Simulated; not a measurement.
## linear Mg chain: one chain at several levels of theory

How many channels does the linear Mg chain carry, and how sure is the answer?

Program: an electronic-structure code. Level of theory: DFT PBE, plane waves, PAW; relaxation of a chain's period, in the first sound run; inputs show where later runs differ. Results are calculated unless marked as measured.

Report form: the programs' logs are mostly left out.

### 1. The starting structure

The cell holds 1 atom: 1 Mg. Its edges and angles: a = 7.500 Å, b = 7.500 Å, c = 2.623 Å, α = 90.0°, β = 90.0°, γ = 90.0°. Vacuum lies along a and b. The structure's axis is c.

### 2. The relaxed wire, level PBE, cutoff 420 eV

Band widths follow the bond lengths, so the chain is relaxed first. The atoms and the third cell vector are free; the box across stays fixed as vacuum. Moments are seeded so that a magnetic state can form if it lies lower. A Fermi-Dirac smearing is set since the result may be a metal. The pressure printed is a third of the stress's trace over the whole box, vacuum included; only the stress along the axis is relaxed.

Input file input.yaml:

```yaml
crystal:
  lattice:
    - [7.5, 0.0, 0.0]
    - [0.0, 7.5, 0.0]
    - [0.0, 0.0, 2.6226]
  atoms:
    - { symbol: Mg, position: [0.5, 0.5, 0.0], spin: 0.5 }
magnetization:
  spin_polarized: true
kpoints:
  mp_grid: { grid: [1, 1, 31] }
scf:
  occupations: { method: fermi_dirac, width: 0.05 }
hamiltonian:
  xc: pbe
relax:
  cell: { fix: [a, b, alpha, beta, gamma] }
  max_steps: 60
```

On the command line:

```
$ dft run input.yaml --threads 4 --pin off --max-ram 8192MiB --backend cpu --events-out ev --progress --plain --runs-dir out
```

The job ended after 8.3 s (4 threads of Arm Neoverse V2, shared host; peak memory 0.38 GiB).

The steps of the relaxation:

```
step  energy less that of the first step (eV)  largest force component (eV/Å)  pressure (GPa)  volume (Å³)
   1                                   0.0000                          0.0000            1.25       147.52
   2                                  -0.1461                          0.0000            0.74       154.71
   3                                  -0.2358                          0.0000            0.32       161.90
   4                                  -0.2772                          0.0000           -0.02       169.28
   5                                  -0.2827                          0.0000           -0.14       172.86
   6                                  -0.2829                          0.0000           -0.16       173.62
  7*                                  -0.2847                          0.0000           -0.15       173.62
   8                                  -0.2848                          0.0000           -0.16       174.19
  9*                                  -0.2848                          0.0000           -0.16       174.19
```

Relaxation steps marked * repeat the geometry before them on a plane-wave basis chosen anew for their cell, so energy and pressure can jump there.

```
cell as run  before  after   change
      c (Å)   2.623  3.097  +18.1 %
```

The relaxed structure:

```xyz
1
Lattice="7.5000 0.0000 0.0000 0.0000 7.5000 0.0000 0.0000 0.0000 3.0968" Properties=species:S:1:pos:R:3
Mg    3.7500    3.7500    0.0000
```

This step gave:

```
energy at zero smearing    : -1922.6168 eV
cell length along the wire : 3.097 Å
```

The cell's length comes to 3.097 Å with no moment. That is +18 % against the start, more than a small adjustment.

The cell grew by 18.1 % in its periodic edges.

### 3. Bands of the perfect wire, level PBE, cutoff 420 eV

This step: DFT PBE, plane waves, PAW; channels and complex bands of a perfect chain.

At the relaxed period the Bloch states of the perfect chain are found at each energy: those that move forward count the open channels, and those that decay describe how a disturbance dies away inside the wire itself. An energy step of 0.035 eV is under the 0.039 eV that the program asks for its thermal average at 300 K.

Input file input.yaml:

```yaml
crystal:
  lattice:
    - [7.5, 0.0, 0.0]
    - [0.0, 7.5, 0.0]
    - [0.0, 0.0, 3.0967894816]
  atoms:
    - { symbol: Mg, position: [0.5, 0.5, 0.0] }
kpoints:
  mp_grid: { grid: [1, 1, 26] }
  band_path: { path: ["Γ", Z], npoints: 60 }
scf:
  occupations: { method: fermi_dirac, width: 0.05 }
hamiltonian:
  xc: pbe
output:
  transmission:
    e_range: [-2, 2]
    de: 0.035
    kmesh: [1, 1]
    reduced_basis: true
    leads: [[0, 0]]
  dos: { projected: true, e_range: [-6, 4] }
  write_potential: true
  write_density: true
  volumetric_format: npy
  elf: true
```

Run time: 15 s. Hardware: 4 threads; peak memory 0.42 GiB.

This step gave:

* energy at zero smearing: -1922.6157 eV
* channels at the energy nearest the Fermi level, one spin: 0
* conductance of the lead as this run defines it: 3.79e-4 G₀
* slowest decay in the lead at the energy nearest the Fermi level: 0.0339 Å⁻¹
* band gap: 0.4786 eV

Open channels of the lead, one spin against energy, zero at the Fermi level:

energy (eV), open channels of the lead, one spin and a bar:
```
   -2.000       1.00 ########
   -1.895       1.00 ########
   -1.790       1.00 ########
   -1.685       1.00 ########
   -1.615       1.00 ########
   -1.510       1.00 ########
   -1.405       1.00 ########
   -1.300       1.00 ########
   -1.195       1.00 ########
   -1.090       1.00 ########
   -0.985       1.00 ########
   -0.915       1.00 ########
   -0.810       1.00 ########
   -0.705       1.00 ########
   -0.600       1.00 ########
   -0.495       1.00 ########
   -0.390       1.00 ########
   -0.285       1.00 ########
   -0.215       1.00 ########
   -0.110       0.00 
   -0.005       0.00 
    0.100       0.00 
    0.205       0.00 
    0.310       3.00 ######################
    0.415       3.00 ######################
    0.485       3.00 ######################
    0.590       3.00 ######################
    0.695       3.00 ######################
    0.800       3.00 ######################
    0.905       3.00 ######################
    1.010       3.00 ######################
    1.115       3.00 ######################
    1.185       3.00 ######################
    1.290       3.00 ######################
    1.395       3.00 ######################
    1.500       3.00 ######################
    1.605       3.00 ######################
    1.710       4.00 ##############################
    1.815       4.00 ##############################
    1.885       4.00 ##############################
```

The slowest values at each energy, most degenerate partners merged, listed up to 1.5 1/Å. Table of Im kz of the slowest decaying states by energy, zero at the Fermi level:

```
energy (eV)  decay 1 (Å⁻¹)  decay 2 (Å⁻¹)  decay 3 (Å⁻¹)  decay 4 (Å⁻¹)
     -2.000          0.790          0.975           1.10           1.28
     -1.790          0.753          0.947           1.07           1.26
     -1.615          0.720          0.923           1.05           1.24
     -1.405          0.679          0.893           1.02           1.22
     -1.195          0.635          0.862          0.996           1.19
     -0.985          0.588          0.830          0.968           1.17
     -0.810          0.545          0.802          0.944           1.15
     -0.600          0.489          0.767          0.914           1.13
     -0.390          0.426          0.731          0.883           1.10
     -0.215          0.365          0.699          0.857           1.08
     -0.005         0.0339          0.275          0.658          0.824
      0.205         0.0266          0.134          0.615          0.790
      0.415          0.569          0.754           1.00           1.09
      0.590          0.527          0.723          0.978           1.06
      0.800          0.471          0.684          0.949           1.04
      1.010          0.408          0.642          0.919           1.01
      1.185          0.347          0.605          0.894          0.987
      1.395          0.255          0.558          0.863          0.958
      1.605         0.0955          0.506          0.830          0.929
      1.815          0.448          0.796          0.898          0.960
```

The electronic bands at the labelled points (eV, zero at the Fermi level):

```
  point  band 5  band 6  band 7  band 8  band 9
      Γ   -3.79    0.28    0.28    1.65    2.59
halfway   -2.81    1.22    1.22    2.59    3.57
      Z   -0.19    0.31    3.71    3.71    4.39
```

ELF in the ca plane at fractional y = 0.500, with atoms of Mg within 0.2 Å of it. It is the smooth field of the valence electrons, not physical close to the nuclei.

Ten even steps from '_' (0.01) to '@' (0.98), each cell a mean:
```
________________________________
________________________________
________________________________
................................
::::::::::--------------::::::::
--======++++++++++++++++++======
==++++****##############****++++
::--==++##%%%%@@@@@@%%%%##++==--
____..::++%%@@@@@@@@@@%%++::..__
::::..__..++@@@@@@@@@@++..__..::
--====::__::##@@@@@@##::__::====
::::==--....**@@@@@@**....--==::
----==::__..##@@@@@@##..__::==--
----::..__--%%@@@@@@%%--__..::--
______..--##@@@@@@@@@@##--..____
..::::==**%%@@@@@@@@@@%%**==::::
====++**####%%%%%%%%%%####**++==
======++++**************++++====
::::--------==========--------::
............::::::::::..........
______________......____________
________________________________
________________________________
________________________________
```
Columns run along c (3.1 Å), rows up along a (7.5 Å). Atoms in or near the plane, at fractional coordinates: Mg at (0.00, 0.50).

Valence density in the ca plane at fractional y = 0.500, with atoms of Mg within 0.2 Å of it. It is the smooth field of the valence electrons, not physical close to the nuclei.

Ten steps, logarithmic in the rise over the least value, from '_' (0 e/Å³) to '@' (29 e/Å³), each cell a mean:
```
________________________________
________________________________
________________________________
________________________________
________________________________
________________________________
________________________________
________________________________
________________________________
--::..______________________..::
%%##++::..______________..::++##
@@@@##==..______________..==##@@
@@%%**--..______________..--**%%
++++--..__________________..--++
..______________________________
________________________________
________________________________
________________________________
________________________________
________________________________
________________________________
________________________________
________________________________
________________________________
```
Columns run along c (3.1 Å), rows up along a (7.5 Å). Atoms in or near the plane, at fractional coordinates: Mg at (0.00, 0.50).

Electrostatic potential energy in the ca plane at fractional y = 0.500, with atoms of Mg within 0.2 Å of it. With pseudopotentials it is smooth inside the atoms' cores, unlike the true potential.

Ten even steps from '_' (-61 eV) to '@' (1 eV), each cell a mean:
```
@@@@@@@@@@@@@@@@@@@@@@@@@@@@@@@@
@@@@@@@@@@@@@@@@@@@@@@@@@@@@@@@@
@@@@@@@@@@@@@@@@@@@@@@@@@@@@@@@@
@@@@@@@@@@@@@@@@@@@@@@@@@@@@@@@@
@@@@@@@@@@@@@@@@@@@@@@@@@@@@@@@@
@@@@@@@@@@@@@@@@@@@@@@@@@@@@@@@@
@@@@@@@@@@@@@@@@@@@@@@@@@@@@@@@@
@@@@@@@@@@@@@@@@@@@@@@@@@@@@@@@@
%%%%%%%%@@@@@@@@@@@@@@@@@@%%%%%%
++++**##%%@@@@@@@@@@@@@@%%##**++
____::++##%%@@@@@@@@@@%%##++::__
______--##%%@@@@@@@@@@%%##--____
____..++##%%@@@@@@@@@@%%##++..__
----++##%%%%@@@@@@@@@@%%%%##++--
####%%%%@@@@@@@@@@@@@@@@@@%%%%##
%%%%@@@@@@@@@@@@@@@@@@@@@@@@@@%%
@@@@@@@@@@@@@@@@@@@@@@@@@@@@@@@@
@@@@@@@@@@@@@@@@@@@@@@@@@@@@@@@@
@@@@@@@@@@@@@@@@@@@@@@@@@@@@@@@@
@@@@@@@@@@@@@@@@@@@@@@@@@@@@@@@@
@@@@@@@@@@@@@@@@@@@@@@@@@@@@@@@@
@@@@@@@@@@@@@@@@@@@@@@@@@@@@@@@@
@@@@@@@@@@@@@@@@@@@@@@@@@@@@@@@@
@@@@@@@@@@@@@@@@@@@@@@@@@@@@@@@@
```
Columns run along c (3.1 Å; values clipped at the 3rd and 97th percentile), rows up along a (7.5 Å). Atoms in or near the plane, at fractional coordinates: Mg at (0.00, 0.50).

By hand: the program gives 5.2179 × 10^10 S/m² over the cell's cross-section of 56.25 Å² = 5.625 × 10^-19 m², so one cell conducts 2.935 × 10^-8 S. Divided by G0 = 2e²/h = 7.748 × 10^-5 S this is 3.8e-4 G0, a resistance of 34071 kΩ.

At the computed energy nearest the Fermi level there are 0 channels a spin, and the thermal average gives 3.8e-4 G₀; the gap is 0.48 eV.

### 4. Relaxation of atoms and period

This step: DFT LDA, plane waves, PAW; relaxation of a chain's period.

The relaxation is repeated under another functional. LDA has no gradient terms and tends to overbind, so it marks the short end of the likely bond lengths.

Input file input.yaml:

```yaml
crystal:
  lattice:
    - [7.5, 0.0, 0.0]
    - [0.0, 7.5, 0.0]
    - [0.0, 0.0, 2.6226]
  atoms:
    - { symbol: Mg, position: [0.5, 0.5, 0.0], spin: 0.5 }
magnetization:
  spin_polarized: true
kpoints:
  mp_grid: { grid: [1, 1, 31] }
scf:
  occupations: { method: fermi_dirac, width: 0.05 }
hamiltonian:
  xc: lda
relax:
  cell: { fix: [a, b, alpha, beta, gamma] }
  max_steps: 60
```

Wall time 5.5 s (4 threads); peak memory 0.34 GiB; 20 s of CPU time.

Relaxation path:

```
step  energy less that of the first step (eV)  largest force component (eV/Å)  pressure (GPa)  volume (Å³)
   1                                   0.0000                          0.0000            1.08       147.52
   2                                  -0.1228                          0.0000            0.57       154.72
   3                                  -0.1926                          0.0000            0.19       161.91
   4                                  -0.2200                          0.0000           -0.11       169.28
   5                                  -0.2210                          0.0000           -0.16       170.88
  6*                                  -0.2224                          0.0000           -0.15       170.88
   7                                  -0.2226                          0.0000           -0.17       171.61
  8*                                  -0.2226                          0.0000           -0.17       171.61
```

Relaxation steps marked * repeat the geometry before them on a plane-wave basis chosen anew for their cell, so energy and pressure can jump there.

```
cell as run  before  after   change
      c (Å)   2.623  3.051  +16.3 %
```

The relaxed structure:

```
Mg
1.0
     7.50000    0.00000    0.00000
     0.00000    7.50000    0.00000
     0.00000    0.00000    3.05088
Mg
1
Direct
  0.50000 0.50000 0.00000
```

The cell's length comes to 3.051 Å, -1.5 % against the first run, with no moment. That is +16 % against the start, more than a small adjustment.

The cell grew by 16.3 % in its periodic edges.

### 5. The wire at its relaxed period, level LDA, cutoff 420 eV

This step: DFT LDA, plane waves, PAW; channels and complex bands of a perfect chain.

The channels are counted again under LDA, at the period that it gave.

Input file input.yaml:

```yaml
crystal:
  lattice:
    - [7.5, 0.0, 0.0]
    - [0.0, 7.5, 0.0]
    - [0.0, 0.0, 3.0508793963]
  atoms:
    - { symbol: Mg, position: [0.5, 0.5, 0.0] }
kpoints:
  mp_grid: { grid: [1, 1, 27] }
  band_path: { path: ["Γ", Z], npoints: 60 }
scf:
  occupations: { method: fermi_dirac, width: 0.05 }
hamiltonian:
  xc: lda
output:
  transmission:
    e_range: [-2, 2]
    de: 0.035
    kmesh: [1, 1]
    reduced_basis: true
    leads: [[0, 0]]
  dos: { projected: true, e_range: [-6, 4] }
```

The job ended after 13 s (4 threads; peak memory 0.41 GiB).

Table of open channels of the lead, one spin by energy, zero at the Fermi level:

```
energy (eV)  open channels of the lead, one spin
      -2.00                                    1
      -1.90                                    1
      -1.79                                    1
      -1.69                                    1
      -1.58                                    1
      -1.48                                    1
      -1.37                                    1
      -1.23                                    1
      -1.12                                    1
      -1.02                                    1
      -0.92                                    1
      -0.81                                    1
      -0.70                                    1
      -0.60                                    1
      -0.49                                    1
      -0.39                                    1
      -0.28                                    1
      -0.18                                    1
      -0.07                                    0
      -0.01                                    0
       0.07                                    0
       0.17                                    0
       0.28                                    2
       0.38                                    3
       0.48                                    3
       0.59                                    3
       0.69                                    3
       0.80                                    3
       0.91                                    3
       1.01                                    3
       1.11                                    3
       1.22                                    3
       1.36                                    3
       1.47                                    3
       1.57                                    3
       1.68                                    4
       1.78                                    4
       1.89                                    4
       1.99                                    4
```

At the computed energy nearest the Fermi level there are 0 channels a spin, and the thermal average gives 0.00240 G₀; the gap is 0.38 eV.

### 6. Relaxation of atoms and period, cutoff 500 eV

This step: DFT r2SCAN, plane waves, PAW; relaxation of a chain's period.

The relaxation is repeated under another functional. r2SCAN also reads the kinetic-energy density; it often gives larger moments and wider gaps than PBE, at a higher cost. Against the first PBE run of this kind, the cutoff is 500 eV against 420.

Input file input.yaml:

```yaml
crystal:
  lattice:
    - [7.5, 0.0, 0.0]
    - [0.0, 7.5, 0.0]
    - [0.0, 0.0, 2.6226]
  atoms:
    - { symbol: Mg, position: [0.5, 0.5, 0.0], spin: 0.5 }
magnetization:
  spin_polarized: true
kpoints:
  mp_grid: { grid: [1, 1, 31] }
scf:
  occupations: { method: fermi_dirac, width: 0.05 }
hamiltonian:
  xc: r2scan
relax:
  cell: { fix: [a, b, alpha, beta, gamma] }
  max_steps: 60
```

Elapsed: 26 s, on 4 threads; peak memory 0.75 GiB; 99 s of CPU time.

Relaxation path:

```
step  energy less that of the first step (eV)  largest force component (eV/Å)  pressure (GPa)  volume (Å³)
   1                                   0.0000                          0.0000            1.26       147.52
   2                                  -0.1530                          0.0000            0.77       154.71
   3                                  -0.2478                          0.0000            0.31       161.90
   4                                  -0.2878                          0.0000           -0.04       169.10
   5                                  -0.2921                          0.0000           -0.16       172.15
   6                                  -0.2922                          0.0000           -0.18       172.75
  7*                                  -0.2927                          0.0000           -0.18       172.75
```

Relaxation steps marked * repeat the geometry before them on a plane-wave basis chosen anew for their cell, so energy and pressure can jump there.

```
cell as run  before  after   change
      c (Å)   2.623  3.071  +17.1 %
```

Final coordinates:

```xyz
1
Lattice="7.5000 0.0000 0.0000 0.0000 7.5000 0.0000 0.0000 0.0000 3.0712" Properties=species:S:1:pos:R:3
Mg    3.7500    3.7500    0.0000
```

The cell's length comes to 3.071 Å, -0.8 % against the first run, with no moment. That is +17 % against the start, more than a small adjustment.

The cell grew by 17.1 % in its periodic edges.

### 7. Bands of the perfect wire, level r2SCAN, cutoff 500 eV

This step: DFT r2SCAN, plane waves, PAW; channels and complex bands of a perfect chain.

The channels are counted again under r2SCAN, at the period that it gave. Its window is narrower, to save time.

Input file input.yaml:

```yaml
crystal:
  lattice:
    - [7.5, 0.0, 0.0]
    - [0.0, 7.5, 0.0]
    - [0.0, 0.0, 3.0711804563]
  atoms:
    - { symbol: Mg, position: [0.5, 0.5, 0.0] }
kpoints:
  mp_grid: { grid: [1, 1, 27] }
  band_path: { path: ["Γ", Z], npoints: 60 }
scf:
  occupations: { method: fermi_dirac, width: 0.05 }
hamiltonian:
  xc: r2scan
output:
  transmission:
    e_range: [-0.7, 0.7]
    de: 0.035
    kmesh: [1, 1]
    reduced_basis: true
    leads: [[0, 0]]
  dos: { projected: true, e_range: [-6, 4] }
```

Wall time 38 s (4 threads); peak memory 0.77 GiB.

At the computed energy nearest the Fermi level there are 0 channels a spin, and the thermal average gives 1.1e-4 G₀; the gap is 0.54 eV.

(Part 1 of 2 ends here.)

[Logs are printed without paths, hosts, clocks, repeated set-up lines and the standing remarks that a program may print on its own settings, such as how far it seeks lower states.]

[Hosts, paths, dates, database ids (printed as entryN), source tags and the programs' standing remarks are cut or masked in the printed files.]
